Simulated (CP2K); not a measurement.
# Inner-shell spectrum of 2-formylimidazole

Where do the core excitations of 2-formylimidazole lie (C K edge), and which settings decide that?

Main program and level: CP2K 2026.2; linear-response TDDFT with core-valence separation, all-electron GAPW.

Report form: the programs' logs are mostly left out.

## Step 1: Set-up

Bond lengths: O1–C2 1.229 Å, C2–C3 1.446 Å, C3–N4 1.320 Å, N4–C5 1.370 Å, C5–C6 1.373 Å, C3–N7 1.376 Å, C6–N7 1.367 Å, C2–H8 1.103 Å, C5–H9 1.083 Å, C6–H10 1.081 Å, N7–H11 1.011 Å. Angles: O1–C2–C3 126.9°, O1–C2–H8 118.8°, C3–C2–H8 114.3°, C2–C3–N4 124.7°, C2–C3–N7 125.2°, N4–C3–N7 110.1°, C3–N4–C5 106.1°, N4–C5–C6 110.6°, N4–C5–H9 121.3°, C6–C5–H9 128.1°, C5–C6–N7 105.0°, C5–C6–H10 132.4°, N7–C6–H10 122.5°, C3–N7–C6 108.1°.

## Step 2: Geometry

The start structure is a rough guess, built from the bonding pattern.

The input, run.inp:

```
&GLOBAL
  PROJECT mol
  RUN_TYPE GEO_OPT
  PRINT_LEVEL LOW
  PREFERRED_DIAG_LIBRARY SCALAPACK
&END GLOBAL
&MOTION
  &GEO_OPT
    OPTIMIZER BFGS
    MAX_ITER 60
    MAX_FORCE 6.0E-4
    MAX_DR 6.0E-3
    RMS_DR 3.0E-3
  &END GEO_OPT
&END MOTION
&FORCE_EVAL
  &DFT
    BASIS_SET_FILE_NAME BASIS_MOLOPT_UZH
    POTENTIAL_FILE_NAME POTENTIAL_UZH
    CHARGE 0
    &MGRID
      CUTOFF 320
      REL_CUTOFF 40
    &END MGRID
    &SCF
      EPS_SCF 1.0E-6
      MAX_SCF 60
    &END SCF
    &XC
      &XC_FUNCTIONAL PBE
      &END XC_FUNCTIONAL
    &END XC
  &END DFT
  &SUBSYS
    &CELL
      ABC 13 13 13
      PERIODIC XYZ
    &END CELL
    &TOPOLOGY
      &CENTER_COORDINATES
      &END CENTER_COORDINATES
    &END TOPOLOGY
    &COORD
      O    -2.815000    1.036200    0.289400
      C    -2.034100    0.099200    0.141500
      C    -0.592300    0.176000    0.056500
      N     0.106800    1.293900    0.127900
      C     1.421600    0.929500    0.005200
      C     1.534100   -0.430700   -0.143800
      N     0.249800   -0.898900   -0.109700
      H    -2.439600   -0.923800    0.061100
      H     2.213900    1.667000    0.030900
      H     2.387400   -1.082500   -0.266700
      H    -0.032500   -1.865800   -0.192200
    &END COORD
    &KIND O
      BASIS_SET TZV2P-MOLOPT-PBE-GTH-q6
      POTENTIAL GTH-PBE-q6
    &END KIND
    &KIND C
      BASIS_SET TZV2P-MOLOPT-PBE-GTH-q4
      POTENTIAL GTH-PBE-q4
    &END KIND
    &KIND N
      BASIS_SET TZV2P-MOLOPT-PBE-GTH-q5
      POTENTIAL GTH-PBE-q5
    &END KIND
    &KIND H
      BASIS_SET TZV2P-MOLOPT-PBE-GTH-q1
      POTENTIAL GTH-PBE-q1
    &END KIND
  &END SUBSYS
&END FORCE_EVAL
```

The run is started by

```sh
> OMP_NUM_THREADS=2 cp2k.psmp -i run.inp -o run.out
```

Run time: 4.4 min. Hardware: 2 threads of Arm Neoverse V2, shared host; peak memory 1.2 GiB.

The optimisation converged. Bond lengths (Å): O1–C2 1.226, C2–C3 1.464, C3–N4 1.334, C3–N7 1.387, N4–C5 1.364, C5–C6 1.391, C6–N7 1.366, C–H 1.084 to 1.122, N–H 1.016.

## Step 3: C K edge, PBEh(45%), aug-cc-pVDZ

One atom of each bonding pattern is excited: C2 (bonded to C, O and H), C3 (bonded to C and 2 N), C5 (bonded to C, N and H) and C6 (bonded to C, N and H).

The input, run.inp:

```
&GLOBAL
  PROJECT mol
  RUN_TYPE ENERGY
  PRINT_LEVEL LOW
  PREFERRED_DIAG_LIBRARY SCALAPACK
&END GLOBAL
&FORCE_EVAL
  &DFT
    BASIS_SET_FILE_NAME EMSL_BASIS_SETS
    POTENTIAL_FILE_NAME POTENTIAL
    AUTO_BASIS RI_XAS MEDIUM
    CHARGE 0
    &MGRID
      CUTOFF 300
      REL_CUTOFF 50
      NGRIDS 5
    &END MGRID
    &QS
      METHOD GAPW
    &END QS
    &POISSON
      PERIODIC NONE
      PSOLVER WAVELET
    &END POISSON
    &SCF
      SCF_GUESS ATOMIC
      EPS_SCF 1.0E-07
      MAX_SCF 60
    &END SCF
    &XC
      &XC_FUNCTIONAL
        &HYB_GGA_XC_PBEH
          _BETA 0.45
        &END HYB_GGA_XC_PBEH
      &END XC_FUNCTIONAL
      &HF
        FRACTION 0.45
        &MEMORY
          MAX_MEMORY 4800
        &END MEMORY
      &END HF
    &END XC
    &XAS_TDP
      &DONOR_STATES
        DEFINE_EXCITED BY_INDEX
        ATOM_LIST 2 3 5 6
        STATE_TYPES 1s 1s 1s 1s
        N_SEARCH 7
        LOCALIZE
      &END DONOR_STATES
      TAMM_DANCOFF T
      N_EXCITED 30
      GRID C 150 200
      &KERNEL
        RI_REGION 3
        &XC_FUNCTIONAL
          &HYB_GGA_XC_PBEH
            _BETA 0.45
          &END HYB_GGA_XC_PBEH
        &END XC_FUNCTIONAL
        &EXACT_EXCHANGE
          FRACTION 0.45
        &END EXACT_EXCHANGE
      &END KERNEL
    &END XAS_TDP
    &LOCALIZE
    &END LOCALIZE
  &END DFT
  &SUBSYS
    &CELL
      ABC 14 14 14
      PERIODIC NONE
    &END CELL
    &TOPOLOGY
      &CENTER_COORDINATES
      &END CENTER_COORDINATES
    &END TOPOLOGY
    &COORD
      O    -2.829272    1.054694    0.274801
      C    -2.043792    0.123292    0.138974
      C    -0.586716    0.236108    0.054831
      N     0.161722    1.340026    0.096653
      C     1.454242    0.918487   -0.018010
      C     1.514917   -0.466246   -0.132915
      N     0.215759   -0.886722   -0.085515
      H    -2.413082   -0.934084    0.068348
      H     2.284055    1.618779   -0.014055
      H     2.345258   -1.154835   -0.238846
      H    -0.103092   -1.849498   -0.144266
    &END COORD
    &KIND O
      BASIS_SET aug-cc-pVDZ
      POTENTIAL ALL
    &END KIND
    &KIND C
      BASIS_SET aug-cc-pVDZ
      POTENTIAL ALL
    &END KIND
    &KIND N
      BASIS_SET aug-cc-pVDZ
      POTENTIAL ALL
    &END KIND
    &KIND H
      BASIS_SET aug-cc-pVDZ
      POTENTIAL ALL
    &END KIND
  &END SUBSYS
&END FORCE_EVAL
```

Wall time 99 s (2 threads); peak memory 2.4 GiB.

197 basis functions. The leading line of an atom is its first one with 35 % of the strongest within 2.5 eV of its lowest line over the strength cut. The first lines with a strength over 0.0015, states within 0.01 eV together:

```tsv
atom	energy (eV)	states	strength, one atom
C2 (bonded to C, O and H)	281.63	1	0.0593
	286.38	1	0.0152
	287.32	1	0.0080
	287.59	1	0.0051
	288.36	1	0.0069
	288.48	1	0.0052
	288.71	1	0.0020
C3 (bonded to C and 2 N)	282.43	1	0.0274
	285.23	1	0.0337
	286.77	1	0.0037
	286.97	1	0.0051
	287.14	1	0.0030
	287.49	1	0.0093
	288.34	1	0.0021
C5 (bonded to C, N and H)	282.51	1	0.0513
	283.15	1	0.0052
	285.02	1	0.0059
	285.45	1	0.0047
	286.06	1	0.0024
	286.44	1	0.0033
	286.47	1	0.0021
C6 (bonded to C, N and H)	282.24	1	0.0476
	284.79	1	0.0079
	285.00	1	0.0116
	285.92	1	0.0040
	286.62	1	0.0018
	286.84	1	0.0034
	287.08	1	0.0019
```

On this uncorrected scale the thresholds (GW2X ionisation energy less its shift, from the run below) lie at C2 288.9, C3 288.1, C5 287.0 and C6 287.6 eV; lines above them are discretised continuum.

Broadened with Gaussians of full width 0.5 eV, alike atoms added (oscillator strength per eV; rows of zeros left out):

```tsv
E (eV)	sum	C2	C3	C5
281.00	0.001	0.001	0.000	0.000
281.25	0.023	0.023	0.000	0.000
281.50	0.092	0.092	0.000	0.000
281.75	0.101	0.094	0.000	0.000
282.00	0.085	0.025	0.007	0.006
282.25	0.173	0.002	0.036	0.047
282.50	0.186	0.000	0.048	0.096
282.75	0.073	0.000	0.016	0.052
283.00	0.016	0.000	0.001	0.014
283.25	0.009	0.000	0.000	0.009
283.50	0.003	0.000	0.000	0.003
284.25	0.001	0.000	0.000	0.000
284.50	0.008	0.000	0.000	0.001
284.75	0.035	0.000	0.005	0.005
285.00	0.078	0.000	0.035	0.012
285.25	0.087	0.000	0.063	0.012
285.50	0.041	0.000	0.029	0.010
285.75	0.015	0.000	0.004	0.005
286.00	0.019	0.006	0.001	0.006
286.25	0.037	0.024	0.001	0.009
286.50	0.044	0.024	0.004	0.011
286.75	0.035	0.007	0.014	0.005
287.00	0.040	0.005	0.019	0.004
287.25	0.051	0.017	0.019	0.005
287.50	0.066	0.020	0.020	0.011
287.75	0.073	0.011	0.010	0.032
288.00	0.072	0.008	0.004	0.031
288.25	0.077	0.019	0.013	0.014
288.50	0.086	0.023	0.038	0.012
288.75	0.082	0.011	0.039	0.025
289.00	0.075	0.005	0.024	0.031
289.25	0.082	0.011	0.017	0.020
289.50	0.064	0.015	0.009	0.008
289.75	0.036	0.010	0.008	0.004
290.00	0.038	0.007	0.014	0.012
290.25	0.050	0.005	0.025	0.015
290.50	0.043	0.003	0.021	0.011
290.75	0.027	0.004	0.008	0.011
291.00	0.029	0.011	0.006	0.007
291.25	0.037	0.016	0.009	0.007
```

## Step 4: GW2X correction, C K edge

Changed: GW2X switched on. The orbitals of the earlier run with this functional and basis are copied in, so most of the SCF is skipped.

run.inp: that of step 3 with these lines changed.

```diff
@@ -25,3 +25,3 @@
     &SCF
-      SCF_GUESS ATOMIC
+      SCF_GUESS RESTART
       EPS_SCF 1.0E-07
@@ -64,2 +64,4 @@
       &END KERNEL
+      &GW2X
+      &END GW2X
     &END XAS_TDP
```

Elapsed: 37 s, on 2 threads; peak memory 2.5 GiB; 65 s of CPU time.

The closing ENERGY line (-337.563 Ha) differs from the SCF total energy (-339.216 Ha); it is printed after the GW2X step and isn't used here.

Against PBEh(45%) in aug-cc-pVDZ, the leading lines move by +6.56 eV (C2, to 288.19), +5.39 eV (C3, to 287.82), +5.71 eV (C5, to 288.22) and +5.59 eV (C6, to 287.83).

```tsv
atom	GW2X shift (eV)	core ionisation energy (eV)	leading line (eV)	term value (eV)
C2	6.56	295.44	288.19	7.25
C3	5.40	293.49	287.82	5.67
C5	5.71	292.71	288.22	4.49
C6	5.59	293.21	287.83	5.38
```

## Step 5: Another basis, C K edge

Changed: basis from aug-cc-pVDZ to 6-31G*.

run.inp: that of step 3 with these lines changed.

```diff
@@ -91,3 +91,3 @@
     &KIND O
-      BASIS_SET aug-cc-pVDZ
+      BASIS_SET 6-31G*
       POTENTIAL ALL
@@ -95,3 +95,3 @@
     &KIND C
-      BASIS_SET aug-cc-pVDZ
+      BASIS_SET 6-31G*
       POTENTIAL ALL
@@ -99,3 +99,3 @@
     &KIND N
-      BASIS_SET aug-cc-pVDZ
+      BASIS_SET 6-31G*
       POTENTIAL ALL
@@ -103,3 +103,3 @@
     &KIND H
-      BASIS_SET aug-cc-pVDZ
+      BASIS_SET 6-31G*
       POTENTIAL ALL
```

Elapsed: 48 s, on 2 threads; peak memory 1.5 GiB.

Against PBEh(45%) in aug-cc-pVDZ, the leading lines move by +0.05 eV (C2, to 281.68), +0.05 eV (C3, to 282.48), +0.09 eV (C5, to 282.60) and +0.01 eV (C6, to 282.25). The next line of C2 over the strength cut lies 5.85 eV higher, against 4.75.

```tsv
atom	energy (eV)	states	strength, one atom
C2 (bonded to C, O and H)	281.68	1	0.0591
	287.53	1	0.0129
	287.56	1	0.0320
	289.10	1	0.0021
C3 (bonded to C and 2 N)	282.48	1	0.0274
	285.60	1	0.0347
	287.05	1	0.0040
	287.51	1	0.0067
C5 (bonded to C, N and H)	282.60	1	0.0522
	283.14	1	0.0039
	286.50	1	0.0215
	287.29	1	0.0114
C6 (bonded to C, N and H)	282.25	1	0.0474
	285.07	1	0.0077
	286.22	1	0.0281
	287.30	1	0.0144
```

## Step 6: Another input, C K edge

In this try the input is made faulty on purpose, to show what that does.

run.inp: that of step 3 with these lines changed.

```diff
@@ -25,3 +25,3 @@
     &SCF
-      SCF_GUESS ATOMIC
+      SCF_GUESS RESTART
       EPS_SCF 1.0E-07
@@ -52,3 +52,3 @@
       N_EXCITED 30
-      GRID C 150 200
+      GRID C 10 15
       &KERNEL
```

The job ended after 22 s (2 threads; peak memory 2.2 GiB).

The input has a fault: the atomic grid of the kernel is far too coarse. Against PBEh(45%) in aug-cc-pVDZ, the leading lines move by 0.00 eV (C2, to 281.63), 0.00 eV (C3, to 282.43), +0.01 eV (C5, to 282.52) and +0.01 eV (C6, to 282.25).

```tsv
atom	energy (eV)	states	strength, one atom
C2 (bonded to C, O and H)	281.63	1	0.0592
	286.38	1	0.0150
	287.32	1	0.0080
	287.59	1	0.0051
C3 (bonded to C and 2 N)	282.43	1	0.0272
	285.24	1	0.0337
	286.77	1	0.0038
	286.97	1	0.0050
C5 (bonded to C, N and H)	282.52	1	0.0509
	283.15	1	0.0054
	285.02	1	0.0058
	285.45	1	0.0047
C6 (bonded to C, N and H)	282.25	1	0.0473
	284.79	1	0.0079
	285.01	1	0.0115
	285.92	1	0.0040
```

## Step 7: The C K edge level by level

```tsv
level	exact exchange (%)	C2 (eV)	C3 (eV)	C5 (eV)	C6 (eV)
PBEh(45%)	45	281.63	282.43	282.51	282.24
PBEh(45%) + GW2X	45	288.19	287.82	288.22	287.83
```

Leading lines.

## Step 8: Outcome

```json
{"C 1s ionisation energy, PBEh(45%) + GW2X": "C2 295.44, C3 293.49, C5 292.71 and C6 293.21 eV", "C K edge, leading lines, PBEh(45%) + GW2X": "C2 288.19 eV, C3 287.82 eV, C5 288.22 eV and C6 287.83 eV"}
```

What this shows: At PBEh(45%) + GW2X the leading lines run from C3 (bonded to C and 2 N) to C5 (bonded to C, N and H) over 0.40 eV. Not shown: BHandHLYP at the C K edge, which gave a spurious low root or one that runs against the share of exact exchange. Lines are vertical, at one geometry, with no vibrational structure. GW2X ionisation energies and lines can be off by 1 to 2 eV either way, and a good line position may hide errors that cancel. These values hold no scalar relativity, about 0.1 eV for C 1s. Rydberg lines, and the discretised continuum above threshold, depend on the basis and the box.

[Logs are printed without paths, hosts, clocks, repeated set-up lines and the standing remarks that a program may print on its own settings, such as how far it seeks lower states.]

[Hosts, paths, dates, database ids (printed as entryN), source tags and the programs' standing remarks are cut or masked in the printed files.]
